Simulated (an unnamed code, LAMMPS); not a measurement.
# An extra electron or hole in glassy 55SiO2-45BaO (mol %) (107 atoms), part 2 of 4

Does an extra electron or hole in glassy 55SiO2-45BaO (mol %) (107 atoms) stay spread out, or do the atoms trap it?

unnamed code; Kohn-Sham DFT, RPBE, PAW (set soft_1), plane waves.

The cell: 23 Si, 19 Ba and 65 O. The quench rate of 100 K/ps is orders of magnitude faster than experiment. The starting topology of bonds comes from the classical model. Sampling is at Γ alone, for a cell whose shortest periodic width is 12 Å. No spin–orbit coupling is included.

So far. Step 2 (Single point at the start): The r.m.s. force at the start is 1.2 eV/Å. Step 3 (Relaxation): The relaxation converged after 24 steps, 8.74 eV below its start, with a largest force component of 0.046 eV/Å.

## (4) Single point at the relaxed geometry

The electronic structure is read at the final geometry, in a run of its own.

Contents of input.yaml:

```yaml
crystal:
  lattice:
    - [12.02913, 0.0, 0.0]
    - [0.0, 12.02913, 0.0]
    - [0.0, 0.0, 12.02913]
  atoms:
    - { symbol: Si, position: [0.3727, 0.62935, 0.93185] }
    - { symbol: Si, position: [0.42535, 0.7745, 0.72817] }
    - { symbol: Si, position: [0.89024, 0.05849, 0.37489] }
    - { symbol: Si, position: [0.28778, 0.26416, 0.6203] }
    - { symbol: Si, position: [0.80429, 0.69889, 0.82942] }
    - { symbol: Si, position: [0.12, 0.02487, 0.25614] }
    [... 95 atom lines left out ...]
    - { symbol: O, position: [0.51891, 0.79233, 0.62356] }
    - { symbol: O, position: [0.04571, 0.87614, 0.80071] }
    - { symbol: O, position: [0.25706, 0.22503, 0.75087] }
    - { symbol: O, position: [0.45148, 0.67764, 0.82458] }
    - { symbol: O, position: [0.06951, 0.5057, 0.39977] }
    - { symbol: O, position: [0.9325, 0.23311, 0.62023] }
kpoints:
  mp_grid: { grid: [1, 1, 1] }
hamiltonian:
  xc: rpbe
  pseudopotentials: { kind: paw, paw: { folder: soft_1 } }
scf:
  occupations: { method: fixed }
output:
  forces: true
  stress: true
  populations: true
  dos:
    method: { smearing: { sigma: 0.15 } }
    de: 0.1
    projected: { site_lists: { Ba: [Ba], O: [O], Si: [Si] } }
  eigenvalues: true
  write_density: true
  write_potential: true
  volumetric_format: npy
  elf: true
```

On the command line:

```bash
$ dft run input.yaml --threads 4 --pin off --max-ram 8192MiB --backend cpu --events-out ev --progress --plain --runs-dir out
```

Numbers of over 12 decimals in the logs are rounded to 6 here.

Log:

```text
[...]
Crystal: 107 atoms, lattice volume = 1740.615 Å³
Basis set: ecut = 420 eV, 34049 PW (Γ), exchange–correlation on 162×162×162 points (8 copies of the dense FFT grid, shifted against one another)
Bands: 443, of which v1, the nominal top of the filled ones, is band 336 counted from 1 (335 counted from 0)
Symmetry: 1 space group operations
[...]
k-points: 1
[...]
SCF iter   1: F=—  HF=-165107.334399 eV  |F-HF|=—  |Δ(HF+E_count)|=         —  Δρ=6.05e-2  dr2=1.54e2  ethr=3.10e-3  ⟨swp⟩=5.0  Hψ=1700  notcnv=0  defer=104
[...]
SCF iter  15: F=-165061.386088 eV  HF=-165061.386088 eV  |F-HF|=1.02e-8  |Δ(HF+E_count)|=   4.44e-8  Δρ=1.40e-6  dr2=3.67e-8  ethr=1.49e-11  ⟨swp⟩=10.0  Hψ=2842  notcnv=0
SCF 1 converged in 15 iterations: F = -165061.386088 eV  dr2 = 3.67e-8
[...]
SCF converged after 15 iterations
Free energy (F): -165061.386088 eV
[...]
Internal energy: -165061.386088 eV  (E = F + TS)
E sigma→0 (E₀):  -165061.386088 eV
Fermi energy:    6.128706 eV
[...]
--- Forces (eV/Å), atoms counted from 1 ---
  atom   1  Si    -0.00745674    -0.01110799    -0.00105047
  atom   2  Si    -0.01772132     0.00321379     0.00479863
  atom   3  Si    -0.00025022    -0.00355349     0.00755620
  atom   4  Si     0.00683217     0.00253001     0.00490611
  atom   5  Si    -0.01035089     0.00442611    -0.00548270
  atom   6  Si     0.00621349     0.00384689     0.00437258
  atom   7  Si     0.00415712     0.00036097    -0.00380044
  atom   8  Si    -0.01662346    -0.00699323    -0.00591318
  atom   9  Si     0.00477196    -0.03076856     0.00228285
  atom  10  Si     0.00944319    -0.00169454    -0.01725285
  atom  11  Si     0.00313719     0.00198845     0.00153647
  atom  12  Si    -0.02127931    -0.00004050     0.00179787
  atom  13  Si    -0.00363404    -0.00389358    -0.01153569
  atom  14  Si    -0.01463990     0.00284499    -0.00262678
[...]
atom 106  O     -0.00921490     0.00026241    -0.00468931
  atom 107  O      0.00163742    -0.00110629    -0.00167620
  max |Σ_I F_I| component: 7.09e-5 eV/Å
--- Stress (GPa, compression-positive) ---
        3.090681       0.034131      -0.588432
        0.034130       2.500644      -0.513201
       -0.588433      -0.513204       1.803367
  P = ⅓ Tr σ = 2.4649 GPa (24.649 kbar)
--- Band table (eV) ---
[...]
--- Löwdin populations: 107 sites ---
  site symbol       q [e]
     0     Si      2.5035
     1     Si      2.4071
     2     Si      2.3272
[...]
106      O      6.9742
  spilling = 0.014941 (of n_electrons = 672.000000)
```

It took 23 s on 4 threads of Intel Xeon 6975P-C (Granite Rapids), shared host; peak memory 2.4 GiB; 85 s of CPU time.

The run gave:

```
free energy                                      : -165061.3861 eV
free energy per atom                             : -1542.6298 eV/atom
SCF cycles                                       : 15
pressure                                         : 2.465 GPa
r.m.s. force component                           : 0.00741 eV/Å
longest force                                    : 0.05547 eV/Å
Fermi energy                                     : 6.129 eV
gap (highest filled to lowest empty level) : 3.532 eV
spilling of the projection                       : 0.01494
```

Löwdin charges by element (they lack the spilled electrons, 0.094 e an atom on average):

| element | coordination | atoms | mean charge (e) | spread | least | most |
| --- | --- | --- | --- | --- | --- | --- |
| Ba | all | 19 | 1.83 | 0.0147 | 1.81 | 1.86 |
| O | all | 65 | -0.931 | 0.130 | -1.37 | -0.762 |
| Si | all | 23 | 1.56 | 0.0677 | 1.41 | 1.69 |

Density of states as counts of states in windows of 1 eV (from the Fermi level), total and the larger projections:

| from (eV) | to (eV) | total | O p | Si p |
| --- | --- | --- | --- | --- |
| -10 | -9 | 7.2 | 4.2 | 0.5 |
| -9 | -8 | 13.5 | 8.7 | 1.1 |
| -8 | -7 | 15.9 | 11.1 | 2.2 |
| -7 | -6 | 18.3 | 13.7 | 3.3 |
| -6 | -5 | 16.9 | 12.6 | 1.9 |
| -5 | -4 | 55.3 | 43.8 | 5.1 |
| -4 | -3 | 63.5 | 55.1 | 3.4 |
| -3 | -2 | 72.0 | 65.7 | 1.7 |
| -2 | -1 | 92.1 | 85.6 | 1.7 |
| -1 | 0 | 33.1 | 30.8 | 0.2 |
| 0 | 1 | 1.1 | 1.0 | 0.0 |
| 1 | 3 | 0.0 | 0.0 | 0.0 |
| 3 | 4 | 2.0 | 0.0 | 0.0 |
| 4 | 5 | 21.3 | 1.0 | 1.3 |

With fixed occupations the program's Fermi level is the highest filled level; weight inside the gap is the broadening of levels at its edges.

Between -26 and -10 eV lie 272 more states.

The levels nearest the highest filled one (over half full), pooled over k-points and spins:

| level less the highest filled one (eV) | occupation |
| --- | --- |
| -0.463 | 2 |
| -0.371 | 2 |
| -0.303 | 2 |
| -0.250 | 2 |
| -0.183 | 2 |
| 0 | 2 |
| 3.53 | 0 |
| 4.24 | 0 |
| 4.37 | 0 |
| 4.46 | 0 |
| 4.58 | 0 |
| 4.61 | 0 |

Electrostatic potential energy in the bc plane at fractional x = 0.624, with atoms of Si and Ba and O within 0.2 Å of it. With pseudopotentials it is smooth inside the atoms' cores, unlike the true potential.

Values in eV, 13 rows by 16 columns, each cell a mean:
```
 10  10  10   9   8   9   8   0  10  11  10   5 -17 -25  -4   8
 -4   6   9   9   6   2   5   9  11  12  11   9   5   4   8   3
-16 -18  -2   6   4  -6   0   7   8  10  11  11  11  10  10   6
-19 -18 -10  -8   8   5   7   5 -11  -7   8  11  11  10   9   1
-19   6   9  11  11  10  10   6 -14  -9   8  11   8  -6 -10 -26
  7   8   6   7   9  10  10   9   8   9  10  10   4 -22 -21  -4
  8   4  -2   2   9  10   8   5   7  10  10  10   8  -1 -13  -1
  5   6   4   6   4   2   7   2   4   8   9   8   9   9  -9 -10
-10   4  10  10   9   8  10   7   7   7  -7 -17  -2   4 -16 -25
-11 -11   9   6   6   9  11  10  10   7 -16 -19 -17 -30 -13 -11
 11   9  -3 -25 -22   2  10   8   5 -10 -27   0   5  -2   8  10
 11   8  -9 -31 -30  -1   9   2 -14  -8  -5   8   5   4   8  11
 10   9   5  -3  -1   8  -2 -27  -4   5   9   4 -18 -25  -4   9
```
Columns run along b (12.0 Å; values clipped at the 3rd and 97th percentile), rows up along c (12.0 Å). Atoms in or near the plane, at fractional coordinates: Si at (0.07, 0.76), Si at (0.87, 0.58), Si at (0.70, 0.29), Ba at (0.23, 0.13), O at (0.45, 0.02), O at (0.63, 0.17), O at (0.99, 0.65), O at (0.84, 0.25).

ELF in the bc plane at fractional x = 0.624, with atoms of Si and Ba and O within 0.2 Å of it. It is the smooth field of the valence electrons, not physical close to the nuclei.

Ten even steps from '0' (0.00) to '9' (0.87), each cell a mean:
```
1110000000003799985100002898898301
7641000000000146652000001589995136
9862000001343200000000000035530389
9963122102688630000012220000000489
7631467631689730000136775200000135
2233798962366310122247887300000012
8623899983011001233235674100001468
8952578873000001456422220001114787
7961124431000002465321000012214885
8840000000000001222221000012122588
3200244200000000001343100012222232
1004898510110000001343100012247874
4015897412552014420000000000269898
4102564137986115752000000000278998
2211010159998313541000111100037885
5776300158887300110012222123333222
8989830013443100000012122268888414
9889820111000000000134432498579626
6887315888510000001588984378788413
1332169769951001114886796126885100
0000597104971012224897895100110000
2000599537961257753467751034420023
3100158999722798896311101599984113
1000002344104996787310003898798300
```
Columns run along b (12.0 Å), rows up along c (12.0 Å). Atoms in or near the plane, at fractional coordinates: Si at (0.07, 0.76), Si at (0.87, 0.58), Si at (0.70, 0.29), Ba at (0.23, 0.13), O at (0.45, 0.02), O at (0.63, 0.17), O at (0.99, 0.65), O at (0.84, 0.25).

The highest filled and lowest empty levels differ by 3.53 eV (at Γ alone); a semilocal functional tends to put such gaps too low. In a disordered cell it changes from sample to sample, and tail or defect levels can set it. Mean Löwdin charges: Ba +1.83, O -0.93, Si +1.56 e (they miss 1.5 % of the electrons, so they add up to more than the cell's charge).

## (5) An extra electron, atoms held

The electron count changes by one with the atoms held: a vertical process, on a uniform background, with spin and a narrow Fermi–Dirac smearing. Its energy against the neutral cell hangs on the program's zero of potential.

Contents of input.yaml:

```yaml
crystal:
  lattice:
    - [12.02913, 0.0, 0.0]
    - [0.0, 12.02913, 0.0]
    - [0.0, 0.0, 12.02913]
  atoms:
    [... the 107 atom lines of step 4 ...]
total_charge: -1
kpoints:
  mp_grid: { grid: [1, 1, 1] }
hamiltonian:
  xc: rpbe
  pseudopotentials: { kind: paw, paw: { folder: soft_1 } }
scf:
  occupations: { method: fermi_dirac, width: 0.01 }
  lower_state_search: "off"
output:
  forces: true
  stress: true
  populations: true
  dos:
    method: { smearing: { sigma: 0.08 } }
    de: 0.1
    projected: { site_lists: { Ba: [Ba], O: [O], Si: [Si] } }
  eigenvalues: true
  write_density: true
  write_potential: true
  volumetric_format: npy
magnetization:
  spin_polarized: true
  initial_magnetization: 1
```

Log:

```text
[...]
Crystal: 107 atoms, lattice volume = 1740.615 Å³
Basis set: ecut = 420 eV, 34049 PW (Γ), exchange–correlation on 162×162×162 points (8 copies of the dense FFT grid, shifted against one another)
Bands: 444, of which v1, the nominal top of the filled ones, is band 337 counted from 1 (336 counted from 0)
Symmetry: 1 space group operations
[...]
k-points: 1
[...]
Starting moments: Σ|m| = 1 μB on 107 of 107 sites
[...]
SCF iter   1: F=—  HF=-165099.004515 eV  |F-HF|=—  |Δ(HF+E_count)|=         —  Δρ=2.96e-2 (↑2.95e-2 ↓2.96e-2)  dr2=1.61e2  dr2_m=4.58e-2  M=1.000 μB ∫|m|=1.044 μB  β_m=1.00  ethr=3.10e-3  ⟨swp⟩=8.0  Hψ=4268  notcnv=0  defer=172
[...]
spin=Collinear: Resta preconditioning applied to the charge; magnetization (m = ρ↑ − ρ↓) channel mixes plain (no charge-response kernel on spin).
SCF iter   2: F=—  HF=-165075.274199 eV  |F-HF|=—  |Δ(HF+E_count)|=         —  Δρ=2.06e-2 (↑2.06e-2 ↓2.06e-2)  dr2=8.29e1  dr2_m=3.36e-3  M=1.000 μB ∫|m|=1.059 μB  β_m=0.30  ethr=3.10e-3  ⟨swp⟩=3.0  Hψ=1430  notcnv=0  defer=204
[...]
SCF iter   7: F=—  HF=-165051.693359 eV  |F-HF|=—  |Δ(HF+E_count)|=   1.27e-1  Δρ=9.13e-4 (↑9.13e-4 ↓7.83e-4)  dr2=4.67e-2  dr2_m=2.62e-3  M=0.997 μB ∫|m|=1.065 μB  β_m=0.30  ethr=4.03e-5  ⟨swp⟩=7.0  Hψ=1477  notcnv=0  defer=204
[...]
spin-set hold released at iteration 7 (site moments contracting): the magnetisation degrees of freedom join the quasi-Newton model from the next iteration; the mixer history was flushed
SCF iter   8: F=—  HF=-165051.721122 eV  |F-HF|=—  |Δ(HF+E_count)|=   2.78e-2  Δρ=7.23e-4 (↑7.23e-4 ↓5.99e-4)  dr2=3.23e-2  dr2_m=1.68e-3  M=0.998 μB ∫|m|=1.068 μB  β_m=0.65  ethr=6.94e-6  ⟨swp⟩=4.5  Hψ=730  notcnv=0  defer=204
[...]
SCF iter  18: F=-165051.793207 eV  HF=-165051.793207 eV  |F-HF|=8.76e-9  |Δ(HF+E_count)|=   1.69e-7  Δρ=9.71e-7 (↑9.71e-7 ↓9.62e-7)  dr2=9.68e-8  dr2_m=4.56e-10  M=0.999 μB ∫|m|=1.069 μB  ethr=1.49e-11  ⟨swp⟩=27.0  Hψ=9229  notcnv=0
SCF 1 converged in 18 iterations: F = -165051.793207 eV  dr2 = 9.68e-8
[...]
SCF converged after 18 iterations
Magnetization: 0.9992 μB (336.9996 up, 336.0004 down)
Absolute magnetization: 1.0734 μB (∫|ρ↑−ρ↓|, with the PAW one-centre terms)
[...]
Per-site moments (μB) at R_I (Å): [(0.00117793, 0.666651), (0.000826803, 0.656457), (0.00260194, 0.670636), (0.000408742, 0.662206), (0.000322664, 0.671126), [...]
Free energy (F): -165051.793207 eV
[...]
Internal energy: -165051.793134 eV  (E = F + TS)
E sigma→0 (E₀):  -165051.793171 eV
Entropy (-TS):   -0.000073 eV (-0.001 meV/atom)
Fermi energy:    9.582765 eV
[...]
--- Forces (eV/Å), atoms counted from 1 ---
  atom   1  Si    -0.05316652     0.05754393     0.15882597
  atom   2  Si    -0.01045678     0.01054211     0.05512673
  atom   3  Si    -0.03763485    -0.09061050    -0.08802533
  atom   4  Si     0.00730956    -0.01069158     0.04411194
  atom   5  Si    -0.03568487     0.03274509     0.08715670
  atom   6  Si    -0.02252807    -0.16623042    -0.15431994
  atom   7  Si     0.01422915     0.00515514     0.06362289
  atom   8  Si    -0.03490479    -0.07742491    -0.02151418
  atom   9  Si    -0.07667263     0.03485826    -0.12386687
  atom  10  Si    -0.02763218    -0.06395332     0.08557460
  atom  11  Si     0.06149717    -0.01209172     0.06692198
  atom  12  Si    -0.06316025    -0.04506538    -0.03747828
  atom  13  Si    -0.07286422     0.16368901     0.02470494
  atom  14  Si     0.06038225    -0.05139776    -0.13640203
[...]
atom 106  O     -0.02901143    -0.02036071     0.01966609
  atom 107  O     -0.00769032     0.03739348    -0.00167917
  max |Σ_I F_I| component: 1.07e-4 eV/Å
--- Stress (GPa, compression-positive) ---
        3.053674       0.048727      -0.548163
        0.048726       2.429844      -0.490306
       -0.548163      -0.490308       1.751995
  P = ⅓ Tr σ = 2.4118 GPa (24.118 kbar)
--- Band table (eV) ---
[...]
--- Löwdin populations: 107 sites ---
  site symbol       q [e]    m [muB]
     0     Si      2.5077     0.0039
     1     Si      2.4116     0.0036
     2     Si      2.3416     0.0142
[...]
106      O      6.9772     0.0011
  spilling = 0.015174 (of n_electrons = 673.000000)
```

Run time: 43 s. Hardware: 4 threads; peak memory 4.1 GiB.

An extra electron, atoms held: the energy stands 9.59 eV above that of the reference, with a moment of 1.00 μB.

The levels nearest the highest filled one (over half full), pooled over k-points and spins:

| level less the highest filled one (eV) | occupation |
| --- | --- |
| -3.62 | 1 |
| -3.44 | 1 |
| -3.44 | 1 |
| 0 | 1 |
| 0.156 | 0 |
| 0.621 | 0 |
| 0.806 | 0 |
| 0.813 | 0 |

Spin density in the bc plane at fractional x = 0.624, with atoms of Si and Ba and O within 0.2 Å of it.

Values in units of 1e-3 e/Å³, 13 rows by 16 columns, each cell a mean:
```
 0.3  0.7  1.1  1.5  1.8  1.2  0.2 -0.1  0.1  0.4  0.4  0.5  1.2  1.2  0.2  0.1
 0.1  0.6  1.0  1.2  1.5  1.0  0.3  0.2  0.2  0.2  0.3  0.9  2.9  3.2  1.0  0.0
 0.3  0.6  0.4  0.2  0.4  0.2  0.0  0.1  0.3  0.2  0.0  0.3  0.9  1.1  0.6  0.3
 0.3  0.5  0.3  0.1  0.1  0.3  0.2  0.1  0.2  0.2  0.0  0.1  0.5  0.8  0.5  0.3
 1.0  0.5  0.4  0.2  0.3  0.3  0.3  0.2  0.1  0.2  0.2  0.2  0.4  1.6  0.9  2.6
 0.2  0.6  0.5  0.2  0.3  0.3  0.2  0.2  0.1  0.1  0.3  0.4  0.5  0.7  0.6  0.3
 0.6  0.7  0.2  0.0  0.1  0.2  0.1  0.0  0.2  0.4  0.7  0.8  0.7  0.4  0.7  0.4
 0.9  0.9  0.4  0.1 -0.1 -0.1  0.1  0.2  0.6  1.0  0.9  0.9  0.8  0.4  1.1  0.5
 0.4  0.1  0.6  0.4  0.1  0.0  0.3  0.5  0.8  1.2  1.0  0.6  0.6  0.4  0.9  0.6
 1.9  0.0  0.5  0.9  0.7  0.4  0.4  0.5  0.7  0.6  0.4  0.9  0.6  9.7  1.2  0.3
 0.2  0.1  0.1  0.1  0.1  0.2  0.4  0.8  1.0  1.0  5.0  0.6  0.6  0.9  0.3  0.6
 0.6  0.5  0.2  0.5  0.2  0.1  0.1  0.5  1.5  0.7  0.7  0.1  0.3  0.2  0.4  0.6
 0.7  0.8  0.8  0.8  1.0  0.6  0.0  2.1  0.3  1.2  0.4  0.0  0.9  1.6  0.2  0.3
```
Columns run along b (12.0 Å), rows up along c (12.0 Å). Atoms in or near the plane, at fractional coordinates: Si at (0.07, 0.76), Si at (0.87, 0.58), Si at (0.70, 0.29), Ba at (0.23, 0.13), O at (0.45, 0.02), O at (0.63, 0.17), O at (0.99, 0.65), O at (0.84, 0.25).

[end of part 2 of 4]

[Logs are printed without paths, hosts, clocks, repeated set-up lines and the standing remarks that a program may print on its own settings, such as how far it seeks lower states.]

[Hosts, paths, dates, database ids (printed as entryN), source tags and the programs' standing remarks are cut or masked in the printed files.]
